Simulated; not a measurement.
# Simulated STM of 1T-SbSI, 2 layers, AB

What would an STM show on 1T-SbSI, 2 layers, AB at several biases?

Method: plane-wave DFT, PBE-D4, built-in PAW, in the first sound run; inputs show where later runs differ.

Most raw output is cut from this account.

**1. The starting structure**

The cell holds 6 atoms: 2 I, 2 Sb and 2 S. Cell: a = 4.137 Å, b = 4.137 Å, c = 48.794 Å, α = 90.0°, β = 90.0°, γ = 120.0°. Vacuum lies along c.

**2. Relaxing the slab**

The starting cell is a guess, so the in-plane lattice and the atoms are relaxed first, with the slab cut off from its images along the normal.

File input.yaml:

```yaml
crystal:
  lattice:
    - [4.137, 0.0, 0.0]
    - [-2.0685, 3.5827470955, 0.0]
    - [0.0, 0.0, 48.7938528992]
  atoms:
    - { symbol: I, position: [0.6666666667, 0.3333333333, 0.4088629779] }
    - { symbol: Sb, position: [0.0, 0.0, 0.4456730018] }
    - { symbol: S, position: [0.3333333333, 0.6666666667, 0.4677213439] }
    - { symbol: I, position: [0.0, 0.0, 0.5322786561] }
    - { symbol: Sb, position: [0.3333333333, 0.6666666667, 0.56908868] }
    - { symbol: S, position: [0.6666666667, 0.3333333333, 0.5911370221] }
  periodic: [true, true, false]
kpoints:
  mp_grid: { grid: [8, 8, 1] }
hamiltonian:
  xc: pbe
  dispersion: d4
scf:
  occupations: { method: fermi_dirac, width: 0.05 }
  convergence: { dr2_threshold: 1.0e-09 }
relax:
  f_tol: 0.015
  max_steps: 90
  cell: {}
output:
  write_potential: true
  write_density: true
  volumetric_format: npy
```

Started as:

```
$ dft run input.yaml --threads 4 --pin off --max-ram 6144MiB --backend cpu --events-out ev --progress --plain --runs-dir out
```

Run time: 59 s. Hardware: 4 threads of Arm Neoverse V2, shared host; peak memory 1.3 GiB; 3.9 min of CPU time.

The steps of the relaxation:

```
step  energy less that of the first step (eV)  largest force component (eV/Å)  volume (Å³)
   1                                   0.0000                          1.7784       723.21
   2                                  -0.6020                          0.4508       727.54
   3                                  -0.7157                          0.1859       706.94
   4                                  -0.7621                          0.1494       685.26
   5                                  -0.7663                          0.0238       682.53
   6                                  -0.7664                          0.0033       682.45
  7*                                  -0.7650                          0.0032       682.45
```

Relaxation steps marked * repeat the geometry before them on a plane-wave basis chosen anew for their cell, so energy and pressure can jump there.

The run keeps the 6 symmetry operations that it works with, so distortions that break them were not tested.

```
cell as run  before  after  change
      a (Å)   4.137  4.019  -2.9 %
      b (Å)   4.137  4.019  -2.9 %
```

The atoms that moved most (Å, along periodic axes as changes of fractional coordinates times the final cell, across vacuum about the mean position):

```
atom     dx     dy      dz  length
  I1  0.000  0.000  -0.595   0.595
  S6  0.000  0.000   0.565   0.565
 Sb5  0.000  0.000   0.309   0.309
 Sb2  0.000  0.000  -0.247   0.247
  I4  0.000  0.000  -0.040   0.040
  S3  0.000  0.000   0.008   0.008
```

The relaxed structure:

```xyz
6
Lattice="4.0187 0.0000 0.0000 -2.0094 3.4803 0.0000 0.0000 0.0000 48.7939" Properties=species:S:1:pos:R:3
I     2.0094    1.1601   19.3552
Sb    0.0000    0.0000   21.4994
S     0.0000    2.3202   22.8303
I     0.0000    0.0000   25.9319
Sb    0.0000    2.3202   28.0766
S     2.0094    1.1601   29.4085
```

The lattice constant a goes from 4.137 to 4.019 Å.

**3. Images and spectra**

This step: plane-wave DFT, PBE-D4, built-in PAW; Tersoff-Hamann images.

In the Tersoff-Hamann model the current follows the density of the states between the Fermi level and the bias, at the tip's place. That density is a faint tail, so the mesh is dense, empty bands are added and converged tightly, and narrow windows give the spectrum.

The cell differs from the one that the last finished run ended in (c 48.794 → 27.053 Å).

File input.yaml:

```yaml
crystal:
  lattice:
    - [4.0187200831, 0.0, 0.0]
    - [-2.0093600416, 3.4803136827, 0.0]
    - [0.0, 0.0, 27.0532290972]
  atoms:
    - { symbol: I, position: [0.6666666667, 0.3333333333, 0.3141953949] }
    - { symbol: Sb, position: [0.0, 0.0, 0.3934518483] }
    - { symbol: S, position: [0.3333333333, 0.6666666667, 0.4426485247] }
    - { symbol: I, position: [0.0, 0.0, 0.5572949866] }
    - { symbol: Sb, position: [0.3333333333, 0.6666666667, 0.6365712616] }
    - { symbol: S, position: [0.6666666667, 0.3333333333, 0.6858046051] }
kpoints:
  mp_grid: { grid: [18, 18, 1] }
hamiltonian:
  xc: pbe
  dispersion: d4
scf:
  occupations: { method: fermi_dirac, width: 0.05 }
  convergence: { dr2_threshold: 1.0e-09 }
  n_extra_bands: 13
efield:
  axis: 3
  dipole_correction: true
  ramp_position: 0.97
  ramp_width: 0.06
output:
  band_densities:
    - { e_range: [-1.0, 0] }
    - { e_range: [-1.5, 0] }
    - { e_range: [-2.5, 0] }
    - { e_range: [0, 1.0] }
    - { e_range: [0, 1.5] }
    - { e_range: [0, 2.5] }
    - { e_range: [-3.0, -2.8] }
    - { e_range: [-2.8, -2.6] }
    - { e_range: [-2.6, -2.4] }
    - { e_range: [-2.4, -2.2] }
    - { e_range: [-2.2, -2.0] }
    - { e_range: [-2.0, -1.8] }
    - { e_range: [-1.8, -1.6] }
    - { e_range: [-1.6, -1.4] }
    - { e_range: [-1.4, -1.2] }
    - { e_range: [-1.2, -1.0] }
    - { e_range: [-1.0, -0.8] }
    - { e_range: [-0.8, -0.6] }
    - { e_range: [-0.6, -0.4] }
    - { e_range: [-0.4, -0.2] }
    - { e_range: [-0.2, 0.0] }
    - { e_range: [0.0, 0.2] }
    - { e_range: [0.2, 0.4] }
    - { e_range: [0.4, 0.6] }
    - { e_range: [0.6, 0.8] }
    - { e_range: [0.8, 1.0] }
    - { e_range: [1.0, 1.2] }
    - { e_range: [1.2, 1.4] }
    - { e_range: [1.4, 1.6] }
    - { e_range: [1.6, 1.8] }
    - { e_range: [1.8, 2.0] }
    - { e_range: [2.0, 2.2] }
    - { e_range: [2.2, 2.4] }
    - { e_range: [2.4, 2.6] }
    - { e_range: [2.6, 2.8] }
    - { e_range: [2.8, 3.0] }
  band_residual_tolerance: 0.0001
  dos: { projected: true, e_range: [-5, 4] }
  write_potential: true
  write_density: true
  volumetric_format: npy
```

Wall time 23 s (4 threads); peak memory 1.2 GiB.

Numbers from this step:

```yaml
dipole_along_the_normal: -0.05662 e·Å
decay_constant_at_minus_1_v: 1.308 Å⁻¹
decay_constant_at_minus_1p5_v: 1.359 Å⁻¹
decay_constant_at_minus_2p5_v: 1.422 Å⁻¹
decay_constant_at_plus_1_v: 1.112 Å⁻¹
decay_constant_at_plus_1p5_v: 1.096 Å⁻¹
decay_constant_at_plus_2p5_v: 1.073 Å⁻¹
step_between_the_vacuum_levels: 0.7325 eV
```

Tip height over the top atom over a1 and a2. Constant current at the density 1.125e-05 e/Å^3, sample bias +1 V.

Ten even steps from '0' (2.34 Å) to '9' (2.69 Å):
```
000011223344444443322110000
000011222333333332221100000
000111222233333222211100000
111111122222222221111111111
111111112222222111111111111
222211111111111111222222222
322221111111111122223333333
332222111111112222333444443
433222111111122233444555544
443322111111223344555666555
543322111112233455666666665
543322111122334556777777765
543322111223345667788887766
543322112233456778888888776
543221112234567788999988776
543221122345567889999988765
432211122345678899999988765
432211223456778999999987765
322111223456788999999887654
321111233456788999998876543
211111234566788999988766543
110011234566788888887665432
100011234566778888776654321
000011234556777777765543211
000011234456667766654432110
000011233455566655543321100
000011233445555554433211000
```
Columns: a1 from 0 to 0.963; rows upwards: a2 from 0 to 0.963.

Tip height over the top atom over a1 and a2. Constant current at the density 6.314e-04 e/Å^3, sample bias +2.5 V.

Ten even steps from '0' (2.28 Å) to '9' (2.69 Å):
```
222233344444444444443332222
222233333334444333333322222
222222233333333333222222233
333222222222222222222333333
333222211111111122223334444
433222111000011122233444444
443321100000001123344555555
543321100000011233455566655
543321000000012334556666665
543321000000123345667777766
544321000001234456777887776
544321000012344567788888776
544321101123445678888888876
544321111234456788999998876
543321112334567889999998876
543322223345678899999998876
543322233456788999999998876
543222234567789999999998776
543222345567889999999988765
433223345677889999999887765
433233455678889999998887655
332233456678889999988876654
322234456677888888887766544
222234456677788888777665443
222334455667777777766554433
222334455566666666655544332
222233445555555555554433222
```
Columns: a1 from 0 to 0.963; rows upwards: a2 from 0 to 0.963.

Tip height over the top atom over a1 and a2. Constant current at the density 2.016e-04 e/Å^3, sample bias -1.5 V.

Ten even steps from '0' (2.10 Å) to '9' (2.78 Å):
```
111223344555555555443322111
111222334444444444332221111
222222233333333333222222211
222222222222222222222222222
332222222222222222222333333
333222111111111122233344444
443322110000011223344455554
544322100000012234455556555
554322100000122345566666666
654322100001223456667777766
654322100012234566777887776
654322100122345677888888877
654322111223456778889988877
654322112234567788999998877
654322122345677889999998877
654322223456778899999998877
654322234566788999999998876
543222234567889999999998876
543222345667889999999988766
432222345677899999999987765
332223345678899999999887654
322223455678889999988876554
221223456677888888887766543
211223455677888888877655432
111123455667777777766554321
111123445666777776665443211
011223345566666666554332211
```
Columns: a1 from 0 to 0.963; rows upwards: a2 from 0 to 0.963.

Tip height over the top atom over a1 and a2. Constant current at the density 1.710e-06 e/Å^3, sample bias -1 V.

Values in Å, 12 rows by 16 columns, each cell a mean:
```
3.89 3.90 3.91 3.93 3.95 3.97 3.98 3.98 3.98 3.98 3.96 3.94 3.93 3.91 3.89 3.89
3.91 3.91 3.92 3.92 3.92 3.93 3.93 3.93 3.93 3.92 3.92 3.92 3.92 3.91 3.91 3.91
3.95 3.94 3.92 3.91 3.89 3.89 3.88 3.89 3.90 3.91 3.92 3.94 3.95 3.96 3.96 3.96
3.98 3.96 3.93 3.90 3.88 3.87 3.87 3.88 3.91 3.94 3.97 3.99 4.01 4.02 4.01 4.00
4.01 3.97 3.93 3.90 3.87 3.87 3.89 3.92 3.96 4.00 4.03 4.06 4.07 4.07 4.06 4.04
4.02 3.97 3.93 3.90 3.89 3.90 3.93 3.98 4.02 4.06 4.09 4.11 4.11 4.11 4.09 4.06
4.01 3.97 3.93 3.91 3.91 3.94 3.99 4.03 4.07 4.11 4.13 4.14 4.14 4.12 4.10 4.06
3.99 3.95 3.92 3.92 3.94 3.98 4.03 4.07 4.11 4.14 4.15 4.15 4.14 4.12 4.09 4.05
3.96 3.93 3.92 3.93 3.97 4.01 4.06 4.10 4.13 4.14 4.15 4.14 4.13 4.09 4.06 4.01
3.93 3.91 3.91 3.94 3.98 4.02 4.07 4.10 4.12 4.13 4.13 4.11 4.09 4.05 4.01 3.97
3.90 3.89 3.91 3.94 3.98 4.02 4.06 4.08 4.09 4.09 4.08 4.06 4.03 4.00 3.96 3.92
3.88 3.89 3.91 3.94 3.97 4.00 4.03 4.04 4.05 4.04 4.03 4.00 3.97 3.94 3.91 3.89
```
Columns: a1 from 0 to 0.963; rows upwards: a2 from 0 to 0.963.

Density over a1 and a2. Constant height 4 Å over the top atom, sample bias -2.5 V.

Values in units of 1e-5 e/Å³, 12 rows by 16 columns, each cell a mean:
```
0.5 0.5 0.5 0.5 0.6 0.6 0.6 0.6 0.6 0.6 0.6 0.5 0.5 0.5 0.5 0.5
0.5 0.5 0.5 0.5 0.5 0.5 0.5 0.5 0.5 0.5 0.5 0.5 0.5 0.5 0.5 0.5
0.6 0.5 0.5 0.5 0.5 0.5 0.5 0.5 0.5 0.5 0.5 0.5 0.6 0.6 0.6 0.6
0.6 0.6 0.5 0.5 0.5 0.4 0.5 0.5 0.5 0.5 0.6 0.6 0.7 0.7 0.7 0.6
0.7 0.6 0.5 0.5 0.5 0.5 0.5 0.5 0.6 0.6 0.7 0.7 0.8 0.8 0.8 0.7
0.7 0.6 0.5 0.5 0.5 0.5 0.5 0.6 0.7 0.8 0.8 0.9 0.9 0.9 0.8 0.8
0.7 0.6 0.5 0.5 0.5 0.5 0.6 0.7 0.8 0.9 0.9 1.0 1.0 0.9 0.8 0.8
0.6 0.6 0.5 0.5 0.5 0.6 0.7 0.8 0.9 1.0 1.0 1.0 1.0 0.9 0.8 0.7
0.6 0.5 0.5 0.5 0.6 0.7 0.8 0.9 0.9 1.0 1.0 1.0 0.9 0.8 0.7 0.7
0.5 0.5 0.5 0.5 0.6 0.7 0.8 0.9 0.9 0.9 0.9 0.9 0.8 0.7 0.7 0.6
0.5 0.5 0.5 0.6 0.6 0.7 0.7 0.8 0.8 0.8 0.8 0.8 0.7 0.6 0.6 0.5
0.5 0.5 0.5 0.5 0.6 0.6 0.7 0.7 0.7 0.7 0.7 0.6 0.6 0.5 0.5 0.5
```
Columns: a1 from 0 to 0.963; rows upwards: a2 from 0 to 0.963.

The local density of states 4 A over the top atom by energy, zero at the Fermi level of the run, which the smearing sets inside the gap; values in e/(Å³ eV):

```
energy (eV)  mean over the cell  over S (atom 6)  over Sb (atom 5)
      -2.90              1.5e-6           2.9e-6            9.1e-7
      -2.70              3.0e-6           4.9e-6            2.0e-6
      -2.30              4.2e-6           7.9e-6            3.0e-6
      -2.10              3.9e-6           6.9e-6            2.8e-6
      -1.70              2.2e-6           3.0e-6            1.7e-6
      -1.50              1.5e-6           2.5e-6            4.9e-7
      -1.30              2.2e-6           3.4e-6            1.2e-6
      -0.90              3.7e-6           5.8e-6            2.6e-6
      -0.70              4.8e-6           7.5e-6            3.5e-6
      -0.50                   0                0                 0
      -0.10                   0                0                 0
       0.10                   0                0                 0
       0.50             3.4e-11          1.3e-10           2.0e-12
       0.70              2.0e-7           2.1e-7            1.9e-7
       0.90              2.0e-6           2.4e-6            1.9e-6
       1.30              1.7e-5           2.0e-5            1.6e-5
       1.50              1.6e-5           1.9e-5            1.4e-5
       1.70              1.6e-5           2.1e-5            1.4e-5
       2.10              1.7e-5           2.5e-5            1.2e-5
       2.30              2.0e-5           2.5e-5            1.4e-5
       2.70              3.8e-5           4.2e-5            3.0e-5
       2.90              6.5e-5           7.2e-5            8.0e-5
```

States from 0 to 2.5 eV. Planar mean of the window's density against height over the top atom:

```
height over the top atom (Å)  planar mean of the window's density (e/Å³)
                        1.50                                     0.00503
                        1.75                                     0.00298
                        2.00                                     0.00178
                        2.25                                     0.00106
                        2.50                                      6.3e-4
                        2.75                                      3.7e-4
                        3.00                                      2.2e-4
                        3.25                                      1.3e-4
                        3.50                                      7.6e-5
                        3.75                                      4.5e-5
                        4.00                                      2.6e-5
                        4.25                                      1.5e-5
                        4.50                                      8.9e-6
                        4.75                                      5.2e-6
                        5.00                                      3.0e-6
                        5.25                                      1.8e-6
                        5.50                                      1.1e-6
                        5.75                                      6.2e-7
                        6.00                                      3.7e-7
                        6.25                                      2.2e-7
                        6.50                                      1.3e-7
                        6.75                                      7.8e-8
```

Projected DOS per atom over height of the atomic layer and energy from the Fermi level. Layers: I Sb S I Sb S from below.

Ten even steps from '_' (0.00 states/eV) to '@' (2.63 states/eV), each cell a mean:
```
____________
____________
______..++--
..**--::@@==
::@@==..++::
..++....==..
..++....==..
..==________
____________
____________
____________
______....::
::..----..--
==..--++__::
**__::##__--
**__--@@__++
@@__==--..==
==__--::..--
::..------==
----==::::--
::::--::::::
::----::::::
```
Columns: height of the atomic layer (Å) from 8.5 to 18.6 (not evenly spaced); rows upwards: energy from the Fermi level (eV) from -4.97 to 3.92.

Band density in the ca plane at fractional y = 0.000, with atoms of Sb and I within 0.2 Å of it.

Ten even steps from '0' (-0.32 × 1e-2 Å⁻³) to '9' (2.35 × 1e-2 Å⁻³), each cell a mean:
```
11111111111111111111112210111111136768676321
11111111111111111111111222111111124898874211
11111111111111111111111121111111113589852111
11111111111111111111111111111111112345421122
11111111111111111112111111112211111122211232
11111111111111111112211111112211111112111232
11111111111111111111111111111111111233221222
11111111111111111111111111111111112467632122
11111111111111111111111222111111124799963211
11111111111111111111112221111111125877775311
11111111111111111111112210011111136769666321
```
Columns run along c (16.0 Å, from fractional 0.06 to 0.65 of the cell), rows up along a (4.0 Å). Atoms in or near the plane, at fractional coordinates: Sb at (0.39, 0.00), I at (0.56, 0.00).

Band density in the ca plane at fractional y = 0.000, with atoms of Sb and I within 0.2 Å of it.

Ten even steps from '0' (-0.038 Å⁻³) to '9' (0.090 Å⁻³), each cell a mean:
```
22222222233333333474134433333465865543333333
22222222233333333466554333333478987543333333
22222222233333333345443333333458986433333343
22222222333334443333333444333345654333333444
22222222333344554333334554333333433334333455
22222222333345554333334554433333333334433455
22222222333334544333333444333334443334333454
22222222233334433334433333333356775433333444
22222222233333333356543333333469997533333333
22222222233333333465344333333467876543333333
22222222233333333573024433333455865543333333
```
Columns run along c (16.0 Å, from fractional 0.12 to 0.71 of the cell), rows up along a (4.0 Å). Atoms in or near the plane, at fractional coordinates: Sb at (0.39, 0.00), I at (0.56, 0.00).

Band density in the ca plane at fractional y = 0.000, with atoms of Sb and I within 0.2 Å of it.

Ten even steps from '0' (-0.03 Å⁻³) to '9' (0.24 Å⁻³), each cell a mean:
```
11111111111111111242012111112586877742111111
11111111111111211234322111112479888632111111
11111111111122322222221111111358986421111222
11111111111123443211112222111234543221112222
11111111111234654211112332211112222112222333
11111111111235664211112333211112221112222333
11111111111124553211112222211123332222122232
11111111111123332222211222111246765321111222
11111111111112222233322111112369998532111111
11111111111111111243222111112587777742111111
11111111111111111241012211112585986742111111
```
Columns run along c (16.0 Å, from fractional 0.12 to 0.71 of the cell), rows up along a (4.0 Å). Atoms in or near the plane, at fractional coordinates: Sb at (0.39, 0.00), I at (0.56, 0.00).

Over the biases and setpoints the corrugation runs from 0.11 to 0.94 Å.

(Part 1 of 2 ends here.)

[Logs are printed without paths, hosts, clocks, repeated set-up lines and the standing remarks that a program may print on its own settings, such as how far it seeks lower states.]

[Hosts, paths, dates, database ids (printed as entryN), source tags and the programs' standing remarks are cut or masked in the printed files.]
